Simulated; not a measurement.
# I(V) of Ru(0001) / 3.5 Å vacuum / Pt(111)

Do two unlike metals across vacuum rectify? Test case: Ru(0001) / 3.5 Å vacuum / Pt(111).

Method: plane-wave DFT, PBE, PAW files; density and current solved under bias between two reservoirs (Landauer), atoms on ideal sites.

**1. The starting structure**

The cell holds 23 atoms: 12 Ru and 11 Pt. Cell: a = 2.706 Å, b = 2.706 Å, c = 64.834 Å, α = 90.0°, β = 90.0°, γ = 120.0°. It derives from Ru and Pt. Regions: left lead, 12 atoms (12 Ru); right lead, 11 atoms (11 Pt). Vacuum lies along c.

**2. Under bias**

The density is solved on a 8×8 mesh with one point along the slab's normal, since vacuum closes the cell; the transmission takes a finer 18×18 mesh, because tunnelling weighs small parts of the zone. The current is taken at 300 K, and the energy step of 0.036 eV resolves that Fermi function; the density is filled with the wider smearing of 0.1 eV, which the coarser mesh needs. The outer part of each lead acts as a reservoir. Both signs of the bias are run because the two electrodes differ.

input.yaml reads:

```yaml
crystal:
  lattice:
    - [2.7058, 0.0, 0.0]
    - [-1.3529, 2.3432915376, 0.0]
    - [0.0, 0.0, 64.8338707306]
  atoms:
    - { symbol: Ru, position: [0.3333333333, 0.6666666667, 0.1079682567] }
    - { symbol: Ru, position: [0.6666666667, 0.3333333333, 0.1409903481] }
    - { symbol: Ru, position: [0.3333333333, 0.6666666667, 0.1740124394] }
    - { symbol: Ru, position: [0.6666666667, 0.3333333333, 0.2070345307] }
    - { symbol: Ru, position: [0.3333333333, 0.6666666667, 0.240056622] }
    - { symbol: Ru, position: [0.6666666667, 0.3333333333, 0.2730787133] }
    - { symbol: Ru, position: [0.3333333333, 0.6666666667, 0.3061008047] }
    - { symbol: Ru, position: [0.6666666667, 0.3333333333, 0.339122896] }
    - { symbol: Ru, position: [0.3333333333, 0.6666666667, 0.3721449873] }
    - { symbol: Ru, position: [0.6666666667, 0.3333333333, 0.4051670786] }
    - { symbol: Ru, position: [0.3333333333, 0.6666666667, 0.4381891699] }
    - { symbol: Ru, position: [0.6666666667, 0.3333333333, 0.4712112613] }
    - { symbol: Pt, position: [0.3333333333, 0.6666666667, 0.5251953896] }
    - { symbol: Pt, position: [0.6666666667, 0.3333333333, 0.561879025] }
    - { symbol: Pt, position: [0.0, 0.0, 0.5985626604] }
    - { symbol: Pt, position: [0.3333333333, 0.6666666667, 0.6352462957] }
    - { symbol: Pt, position: [0.6666666667, 0.3333333333, 0.6719299311] }
    - { symbol: Pt, position: [0.0, 0.0, 0.7086135665] }
    - { symbol: Pt, position: [0.3333333333, 0.6666666667, 0.7452972018] }
    - { symbol: Pt, position: [0.6666666667, 0.3333333333, 0.7819808372] }
    - { symbol: Pt, position: [0.0, 0.0, 0.8186644725] }
    - { symbol: Pt, position: [0.3333333333, 0.6666666667, 0.8553481079] }
    - { symbol: Pt, position: [0.6666666667, 0.3333333333, 0.8920317433] }
kpoints:
  mp_grid: { grid: [8, 8, 1] }
hamiltonian:
  xc: pbe
scf:
  occupations: { method: fermi_dirac, width: 0.1 }
  max_iter: 80
output:
  current_voltage:
    leads: [[5, 7], [16, 17]]
    bias: [0.5, -0.5, 1.0, -1.0]
    kmesh: [18, 18]
    de: 0.036
    electrode_ends: [11, 12]
  write_potential: true
  write_density: true
  volumetric_format: npy
  elf: true
```

On the command line:

```bash
dft run input.yaml --threads 4 --pin off --max-ram 15360MiB --backend cpu --events-out ev --progress --plain --runs-dir out
```

Numbers of over 12 decimals in the logs are rounded to 6 here.

Output:

```text
Engine: dft, aarch64-unknown-linux-gnu
Pseudopotentials: kind: paw
Pseudopotential: Ru, paw, valence charge 16, recommended cutoff 420 eV (normal), Ru.paw
Pseudopotential: Pt, paw, valence charge 18, recommended cutoff 420 eV (normal), Pt.paw
Functional definition: PBE
  parameter kappa = 0.804
  parameter beta = 0.066725
  exchange = pbe_x(kappa = kappa, mu = beta*pi^2/3)
  correlation = pbe_c(beta = beta)
Crystal: 23 atoms, lattice volume = 411.078 Å³
Basis set: ecut = 420 eV, 8131 PW (Γ)
Bands: 234, of which v1, the nominal top of the filled ones, is band 195 counted from 1 (194 counted from 0)
Symmetry: 6 space group operations
Space group: P3m1 (ITA 156), of the structure as read, at distance tolerance 7.4e-5 Å
k-points: 10 of 64 (time reversal used)
Non-local potential: Ru, projectors of the file, l = 0: 3, l = 1: 2, l = 2: 2, l = 3: 1
Non-local potential: Pt, projectors of the file, l = 0: 3, l = 1: 2, l = 2: 2, l = 3: 1
PAW form: soft (Blöchl's): semilocal exchange-correlation on the pseudo side does not see the compensation charge
PAW one-centre angular grid: Ru, 590 points (default); XC on 64 Gauss nodes
PAW one-centre angular grid: Pt, 590 points (default); XC on 64 Gauss nodes
Initial density: superposition of atomic densities (neutral atoms: chi_scale 0, normalization atom), corrected by the library's trained network
Initial wavefunctions: pseudopotential atomic-orbital guess
Functional: x = pbe(κ = 0.804, μ = 0.219515), c = pbe(β = 0.066725)
SCF iter   1: F=—  HF=-208295.198360 eV  |F-HF|=—  |Δ(HF+E_count)|=         —  Δρ=2.83e-2  dr2=8.48e2  ethr=1.77e-3  ⟨swp⟩=6.5  Hψ=8322  notcnv=0  defer=40
preconditioner: auto → LDOS  [metal: Δε(μ)=0.006 eV  Ē_g=6.237 eV  σ=0.100 eV  W_gap=0.02  n_scr=96 (ndim 8)  ℏωp=26.3 eV  f_vac=0.170  D(μ)=29.31/eV (n_scr^D=368)  β→1.0]
SCF iter   2: F=—  HF=-208294.548124 eV  |F-HF|=—  |Δ(HF+E_count)|=   6.50e-1  Δρ=7.97e-3  dr2=1.29e1  ethr=1.77e-3  ⟨swp⟩=1.3  Hψ=2704  notcnv=0  defer=61
SCF iter   3: F=—  HF=-208294.528452 eV  |F-HF|=—  |Δ(HF+E_count)|=   1.97e-2  Δρ=1.85e-3  dr2=1.44e-1  ethr=1.77e-3  ⟨swp⟩=1.1  Hψ=2261  notcnv=0  defer=61
SCF iter   4: F=—  HF=-208294.527643 eV  |F-HF|=—  |Δ(HF+E_count)|=   8.09e-4  Δρ=7.17e-4  dr2=1.35e-2  ethr=3.69e-5  ⟨swp⟩=1.2  Hψ=2504  notcnv=0  defer=70
SCF iter   5: F=—  HF=-208294.527714 eV  |F-HF|=—  |Δ(HF+E_count)|=   7.14e-5  Δρ=1.81e-4  dr2=1.64e-3  ethr=3.45e-6  ⟨swp⟩=1.8  Hψ=2584  notcnv=0  defer=70
SCF iter   6: F=—  HF=-208294.527776 eV  |F-HF|=—  |Δ(HF+E_count)|=   6.18e-5  Δρ=6.91e-5  dr2=1.11e-4  ethr=4.21e-7  ⟨swp⟩=1.9  Hψ=3011  notcnv=0  defer=70
SCF iter   7: F=—  HF=-208294.527782 eV  |F-HF|=—  |Δ(HF+E_count)|=   5.88e-6  Δρ=2.36e-5  dr2=1.14e-5  ethr=2.86e-8  ⟨swp⟩=2.5  Hψ=3938  notcnv=0  defer=70
SCF iter   8: F=—  HF=-208294.528296 eV  |F-HF|=—  |Δ(HF+E_count)|=   5.14e-4  Δρ=1.01e-5  dr2=1.98e-6  ethr=2.93e-9  ⟨swp⟩=2.1  Hψ=3398  notcnv=0  defer=67
SCF iter   9: F=—  HF=-208294.528296 eV  |F-HF|=—  |Δ(HF+E_count)|=   2.71e-8  Δρ=4.13e-6  dr2=4.43e-7  ethr=5.07e-10  ⟨swp⟩=2.0  Hψ=3275  notcnv=0  defer=67
SCF iter  10: F=-208294.528296 eV  HF=-208294.528296 eV  |F-HF|=8.21e-8  |Δ(HF+E_count)|=   1.19e-8  Δρ=1.71e-6  dr2=8.54e-8  ethr=2.56e-11  ⟨swp⟩=10.7  Hψ=6573  notcnv=0
SCF 1 converged in 10 iterations: F = -208294.528296 eV  dr2 = 8.54e-8
  greatest PAW one-centre occupation: 1.000 electrons in one spin orbital (limit 2), on the Pt atom at site 20 (counted from 0), in its partial waves of l = 0
bias +0 V, iteration  1: dr2 2.60e-1 eV, mean Fermi level 17.6673 eV
bias +0 V, iteration  2: dr2 3.15e-2 eV, mean Fermi level 17.6676 eV
bias +0 V, iteration  3: dr2 2.17e-3 eV, mean Fermi level 17.6677 eV
bias +0 V, iteration  4: dr2 3.08e-4 eV, mean Fermi level 17.6691 eV
bias +0 V, iteration  5: dr2 3.53e-5 eV, mean Fermi level 17.6695 eV
bias +0 V, iteration  6: dr2 1.11e-5 eV, mean Fermi level 17.6695 eV
bias +0 V, iteration  7: dr2 1.60e-6 eV, mean Fermi level 17.6696 eV
bias +0 V, iteration  8: dr2 1.38e-7 eV, mean Fermi level 17.6696 eV
bias +0 V, iteration  9: dr2 1.05e-8 eV, mean Fermi level 17.6697 eV
bias +0.5 V, iteration  1: dr2 7.57e2 eV, mean Fermi level 17.7651 eV
bias +0.5 V, iteration  2: dr2 6.71e1 eV, mean Fermi level 17.7139 eV
bias +0.5 V, iteration  3: dr2 9.67e-2 eV, mean Fermi level 17.6889 eV
bias +0.5 V, iteration  4: dr2 2.53e-2 eV, mean Fermi level 17.6906 eV
bias +0.5 V, iteration  5: dr2 1.31e-3 eV, mean Fermi level 17.6898 eV
bias +0.5 V, iteration  6: dr2 1.42e-4 eV, mean Fermi level 17.6901 eV
bias +0.5 V, iteration  7: dr2 1.91e-5 eV, mean Fermi level 17.6900 eV
bias +0.5 V, iteration  8: dr2 1.97e-6 eV, mean Fermi level 17.6901 eV
bias +0.5 V, iteration  9: dr2 2.31e-7 eV, mean Fermi level 17.6901 eV
bias +0.5 V, iteration 10: dr2 6.54e-9 eV, mean Fermi level 17.6901 eV
bias -0.5 V, iteration  1: dr2 8.48e-1 eV, mean Fermi level 17.6466 eV
bias -0.5 V, iteration  2: dr2 4.63e-1 eV, mean Fermi level 17.6536 eV
bias -0.5 V, iteration  3: dr2 3.81e-2 eV, mean Fermi level 17.6521 eV
bias -0.5 V, iteration  4: dr2 2.56e-3 eV, mean Fermi level 17.6525 eV
bias -0.5 V, iteration  5: dr2 5.49e-4 eV, mean Fermi level 17.6517 eV
[...]
bias -1 V, iteration  4: dr2 7.38e-3 eV, mean Fermi level 17.6421 eV
bias -1 V, iteration  5: dr2 1.78e-3 eV, mean Fermi level 17.6425 eV
bias -1 V, iteration  6: dr2 2.07e-4 eV, mean Fermi level 17.6429 eV
bias -1 V, iteration  7: dr2 5.91e-5 eV, mean Fermi level 17.6424 eV
bias -1 V, iteration  8: dr2 3.26e-6 eV, mean Fermi level 17.6423 eV
bias -1 V, iteration  9: dr2 1.34e-6 eV, mean Fermi level 17.6424 eV
bias -1 V, iteration 10: dr2 7.36e-7 eV, mean Fermi level 17.6424 eV
bias -1 V, iteration 11: dr2 4.65e-8 eV, mean Fermi level 17.6424 eV
transmission: 148 of 1480 steps passed
transmission: 296 of 1480 steps passed
[...]
transmission: 1480 of 1480 steps passed
WARN: The output density's exchange-correlation potential varies sharply where the density is thin. Do not read a vacuum level from v_tot or v_xc, or from such a field of the output density. On a cell that repeats whose density bears no net charge and no dipole along the vacuum's axis use v_es (v_loc + v_h of the components); under efield.dipole_correction with no amplitude use v_es + v_field, which holds any externa [...]
SCF converged after 10 iterations
Free energy (F): -208294.528296 eV
Harris-Foulkes:  -208294.528296 eV  (|F-HF|=8.21e-8)
Internal energy: -208293.543914 eV  (E = F + TS)
E sigma→0 (E₀):  -208294.036105 eV
Entropy (-TS):   -0.984382 eV (-42.799 meV/atom)
Fermi energy:    17.662767 eV
--- Per-component energies (eV) ---
  E_band       = -4269.121466
  E_kinetic    = 13188.179189
  E_local      = -733157.994370  (includes V_loc(G=0)·N_el)
  E_nonlocal   = 6316.161778
  E_hartree    = 360710.653548
  E_xc         = -5166.405552
  E_vxc        = -6202.172229  (∫ρ·V_xc dr)
  E_paw        = -145523.612129  (= ΣΔE_a)
  E_vpaw       = -5834.678540  (= ΣTr[D̂ρ^β])
  E_aug_tail   = -0.000229  (compensation charges beyond the density's cutoff)
  E_ewald      = 295339.473851
  E_smearing   = -0.984382  (= −TS)
  E_closure    = -0.000000  (closes the sum)
  Σ components = -208294.528296   (vs F -208294.528296, Δ=0.00e0)
--- Band table (eV; the first three rows and the last of 10) ---
  k-point 0: bands = [... 191 lower, 16.5049, 16.6571, 16.6571, 16.7122, 16.7122, 16.9535, 16.9535, 16.9918, ... 35 higher]
  k-point 1: bands = [... 191 lower, 16.2907, 16.3407, 16.4727, 16.5475, 16.6499, 16.6731, 16.6920, 16.8263, ... 35 higher]
  k-point 2: bands = [... 191 lower, 16.7905, 16.8730, 16.9015, 16.9435, 17.0098, 17.0599, 17.1534, 17.1763, ... 35 higher]
  k-point 9: bands = [... 191 lower, 17.6339, 18.1157, 18.3020, 18.3335, 18.5824, 18.6166, 18.6485, 18.7011, ... 35 higher]
--- Current–voltage curve ---
  leads      : [5, 7] from 7.00 to 30.55 and [16, 17] from 34.05 to 57.83 Å, reservoirs outside 21.99 and 42.70
  electrodes : end at 30.55 and 34.05 Å
  density    : 248 bands, filled at a thermal energy of 1.000e-1 eV; current at 300 K
  bias (V)   current (A)   every other point   every other energy   edges, levels   drop (V)   electrons moved   misfit (meV)   iterations
        +0      0.0000e0            0.0000e0             0.0000e0        0.0000e0     +0.000            0.00e0           76.9   9
      +0.5     1.2773e-5           1.0899e-5            1.2760e-5       1.7012e-7     +0.349           3.78e-3           91.4   10
      -0.5    -1.4234e-5          -1.1766e-5           -1.4248e-5       1.5623e-7     -0.371          -2.44e-3           62.4   11
        +1     2.3221e-5           2.2769e-5            2.3238e-5       4.0241e-7     +0.706           9.56e-3          125.7   10
        -1    -2.7700e-5          -2.6635e-5           -2.7735e-5       1.3421e-7     -0.768          -6.49e-3           78.2   11
  At 0 V the conductance is 2.9321e-5 S, 4.6244e14 S/m².
```

The job ended after 11 min (4 threads of Arm Neoverse V2, shared host; peak memory 2.8 GiB).

In the SCF lines HF is the Harris–Foulkes energy and dr2 the Hartree energy of the density residual, in eV; the loop may stop once dr2 is under the threshold and the program's other checks hold. Hψ counts applications of the Hamiltonian.

This step gave:

```
free energy                               : -208294.5283 eV
energy at zero smearing                   : -208294.0361 eV
Fermi energy                              : 17.66 eV
conductance at 0 V                        : 4.62e14 S/m²
conductance at 0 V per cell               : 0.3784 G₀
current at 0.5 V                          : 1.28e-5 A
voltage drop at 0.5 V                     : 0.3490 V
current at -0.5 V                         : -1.42e-5 A
voltage drop at -0.5 V                    : -0.3715 V
current at 1 V                            : 2.32e-5 A
voltage drop at 1 V                       : 0.7056 V
current at -1 V                           : -2.77e-5 A
voltage drop at -1 V                      : -0.7683 V
cell area                                 : 6.340 Å²
I/V at the lowest positive bias, per cell : 0.3297 G₀
```

Cell area 6.340 Å². Current through one cell, I against bias:

```csv
bias (V),"current through one cell, I (μA)"
-1.000,-27.7
-0.500,-14.2
0.000,0
0.500,12.8
1.000,23.2
```

Curves for up to five of the biases; the window between the two Fermi levels is ±V/2. The transmission per spin, zone mean by energy, zero at the mean Fermi level; read off at these points:

```
energy (eV)    0 V  0.5 V  -0.5 V    1 V   -1 V
     -0.792      -      -       -  0.337  0.357
     -0.684      -      -       -  0.321  0.295
     -0.576      -      -       -  0.346  0.288
     -0.468      -  0.407   0.330  0.341  0.340
     -0.324      -  0.346   0.410  0.378  0.340
     -0.216  0.356  0.332   0.395  0.327  0.394
     -0.108  0.356  0.303   0.385  0.325  0.367
     -0.072  0.380  0.311   0.406  0.277  0.377
      0.000  0.382  0.329   0.396  0.267  0.388
      0.036  0.386  0.345   0.351  0.267  0.349
      0.108  0.365  0.346   0.335  0.237  0.360
      0.144  0.378  0.360   0.331  0.271  0.352
      0.216  0.297  0.329   0.330  0.276  0.387
      0.324      -  0.268   0.357  0.288  0.355
      0.468      -  0.296   0.338  0.243  0.327
      0.576      -      -       -  0.280  0.307
      0.684      -      -       -  0.326  0.344
      0.792      -      -       -  0.290  0.296
```

Open channels of the leads at 0 V, zone mean against energy, zero at the Fermi level:

| energy (eV) | channels left | channels right |
| --- | --- | --- |
| -0.288 | 1.34 | 1.74 |
| -0.252 | 1.34 | 1.77 |
| -0.216 | 1.38 | 1.72 |
| -0.180 | 1.41 | 1.65 |
| -0.144 | 1.49 | 1.59 |
| -0.108 | 1.45 | 1.55 |
| -0.072 | 1.45 | 1.47 |
| -0.036 | 1.47 | 1.37 |
| 0.000 | 1.41 | 1.43 |
| 0.036 | 1.41 | 1.31 |
| 0.072 | 1.41 | 1.19 |
| 0.108 | 1.41 | 1.09 |
| 0.144 | 1.40 | 1.02 |
| 0.180 | 1.28 | 0.981 |
| 0.216 | 1.30 | 1 |
| 0.252 | 1.30 | 1.04 |
| 0.288 | 1.27 | 1.06 |

The Hartree potential energy less that at 0 V, planar mean (0.5 V) oscillates, so the rows of the table below give means over windows of 2.5 Å about each position, cut where the curve ends. Its maxima inside the range that stand out by 2 % of the span (Å: eV): 5.9: 0.274, 28.3: 0.134, 30.5: 0.153, 35.2: -0.166, 37.5: -0.175, 40.0: -0.176, 42.3: -0.180, 44.5: -0.184, 46.9: -0.194, 49.2: -0.208. Its minima: 27.1: 0.120, 29.3: 0.120, 34.1: -0.195, 36.5: -0.198, 38.8: -0.198, 41.3: -0.205, 43.6: -0.206, 46.1: -0.216, 48.4: -0.225, 58.6: -0.231.

Hartree potential energy less that at 0 V, planar mean against z; means over each step:

| z (Å) | 0.5 V (eV) | -0.5 V (eV) | 1 V (eV) | -1 V (eV) |
| --- | --- | --- | --- | --- |
| 2.5 | 0.144 | -0.145 | 0.293 | -0.273 |
| 5.0 | 0.250 | -0.249 | 0.503 | -0.481 |
| 7.5 | 0.270 | -0.268 | 0.542 | -0.528 |
| 10.0 | 0.267 | -0.266 | 0.538 | -0.523 |
| 12.5 | 0.258 | -0.257 | 0.523 | -0.508 |
| 15.0 | 0.242 | -0.243 | 0.493 | -0.484 |
| 17.5 | 0.211 | -0.218 | 0.438 | -0.441 |
| 20.0 | 0.188 | -0.200 | 0.382 | -0.411 |
| 22.5 | 0.158 | -0.181 | 0.308 | -0.383 |
| 25.0 | 0.138 | -0.153 | 0.255 | -0.336 |
| 27.5 | 0.128 | -0.113 | 0.242 | -0.254 |
| 30.0 | 0.130 | -0.108 | 0.293 | -0.250 |
| 32.5 | -0.0773 | 0.0861 | -0.142 | 0.137 |
| 35.0 | -0.182 | 0.185 | -0.375 | 0.360 |
| 37.5 | -0.186 | 0.188 | -0.388 | 0.379 |
| 40.0 | -0.189 | 0.188 | -0.396 | 0.385 |
| 42.5 | -0.192 | 0.192 | -0.400 | 0.388 |
| 45.0 | -0.198 | 0.198 | -0.409 | 0.407 |
| 47.5 | -0.208 | 0.209 | -0.421 | 0.429 |
| 50.0 | -0.217 | 0.218 | -0.434 | 0.447 |
| 52.5 | -0.224 | 0.226 | -0.445 | 0.462 |
| 55.0 | -0.227 | 0.230 | -0.453 | 0.470 |
| 57.5 | -0.229 | 0.231 | -0.455 | 0.472 |
| 60.0 | -0.197 | 0.196 | -0.388 | 0.401 |
| 62.5 | -0.0870 | 0.0842 | -0.166 | 0.180 |

Electrostatic potential energy in the ca plane at fractional y = 0.333, with atoms of Ru and Pt within 0.2 Å of it. With pseudopotentials it is smooth inside the atoms' cores, unlike the true potential.

Ten even steps from '0' (-70 eV) to '9' (22 eV), each cell a mean:
```
89986336899889985347999999889998534799988999
99983002799999962004899999999996201489999999
99972001799999961003899999999996100389999999
99984003799999972005899999999997311589999999
88997557898889986458999999888998645799988899
67999889998668999889999998667999888999866799
57999999997668999999999998657999999999865789
78999888998778998889999998768999878999876799
```
Columns run along c (16.0 Å, from fractional 0.37 to 0.62 of the cell; values clipped at the 3rd and 97th percentile), rows up along a (2.7 Å). Atoms in or near the plane, at fractional coordinates: Ru at (0.41, 0.67), Ru at (0.47, 0.67), Pt at (0.56, 0.67).

ELF in the ca plane at fractional y = 0.333, with atoms of Ru and Pt within 0.2 Å of it. It is the smooth field of the valence electrons, not physical close to the nuclei.

Ten even steps from '0' (0.09) to '9' (0.67), each cell a mean:
```
22335885332222336884100123332223787522233321
33338878433323359788200012332225999732222210
33338659423333358479200012332225999732222210
23338998333223349897100012322224999732222211
32334774332332335773100123333223576422233321
53232332323552232332100123554322333222355422
64233333323662233333210124565322233222466432
53232332322442232332100123444222343322355422
```
Columns run along c (16.0 Å, from fractional 0.37 to 0.62 of the cell), rows up along a (2.7 Å). Atoms in or near the plane, at fractional coordinates: Ru at (0.41, 0.67), Ru at (0.47, 0.67), Pt at (0.56, 0.67).

Valence density in the ca plane at fractional y = 0.333, with atoms of Ru and Pt within 0.2 Å of it. It is the smooth field of the valence electrons, not physical close to the nuclei.

Ten even steps from '0' (0 e/Å³) to '9' (11 e/Å³), each cell a mean:
```
00001331000000002320000000000000233100000000
00003773000000014762000000000001587300000000
00004884100000015873000000000001698300000000
00002663000000014762000000000001476200000000
00000221000000001210000000000000122000000000
10000000000110000000000000110000000000011000
10000000000110000000000000111000000000011100
10000000000110000000000000110000000000011000
```
Columns run along c (16.0 Å, from fractional 0.37 to 0.62 of the cell), rows up along a (2.7 Å). Atoms in or near the plane, at fractional coordinates: Ru at (0.41, 0.67), Ru at (0.47, 0.67), Pt at (0.56, 0.67).

The biased cycles converged, and the potential of a lead differs from one period to the next by at most 126 meV, more than the few hundredths of an eV wanted.

By hand: at 1 V the transmission averages 0.301 per spin between −V/2 and V/2, so I ≈ G0 T V = 7.748×10⁻⁵ S × 0.301 × 1 V = 2.3e-5 A, against 2.3e-5 A from the program's sum.

**3. Slope of the curve**

This step: plane-wave DFT, PBE, PAW files; density and current solved under bias between two reservoirs (Landauer), differences of the sweep.

Table of dI/dV by differences by bias:

```
bias (V)  dI/dV by differences (G0 a cell)
  -0.750                             0.348
  -0.250                             0.367
   0.250                             0.330
   0.750                             0.270
```

Rectification, by row:

```csv
|V| (V),I(+V) / |I(-V)|
0.5,0.8974
1,0.8383
```

**4. Outcome**

```json
{"conductance at 0 V": "4.6e14 S/m²", "current density at -1 V": "-4.37e14 A/m²", "current density at -0.5 V": "-2.24e14 A/m²", "current density at 0.5 V": "2.01e14 A/m²", "current density at 1 V": "3.66e14 A/m²", "voltage drop at 1 V": "0.706 V"}
```

**Reading.** The junction passes 3.7e14 A/m² at 1 V and has a conductance of 4.6e14 S/m² at 0 V. With 0.38 G0 per surface cell the junction lies between tunnelling and contact. 70.6 % of the bias falls between the cuts in the two leads at 1 V, the rest at the reservoirs. From 0.5 to 1 V in size, I/V changes by a factor of 0.91 on the positive branch (near linear) and 0.97 on the negative one (near linear). At ±1 V the current is 1.2 times larger when the upper lead has the higher Fermi level, and the half mesh gives the same sense (1.2). The leads' potential fails to repeat by up to 126 meV, more than the few hundredths of an eV wanted. On every other k-point the current differs by up to 17 % (at -0.5 V), so the mesh isn't converged. Spin-orbit coupling is left out, which matters for Pt. Pt(111) is compressed by 2.4 % in plane to fit Ru(0001), at its own atomic volume. 1 further run is left out: refused by the program, or repeats without effect or without named leads.

[Logs are printed without paths, hosts, clocks, repeated set-up lines and the standing remarks that a program may print on its own settings, such as how far it seeks lower states.]

[Hosts, paths, dates, database ids (printed as entryN), source tags and the programs' standing remarks are cut or masked in the printed files.]
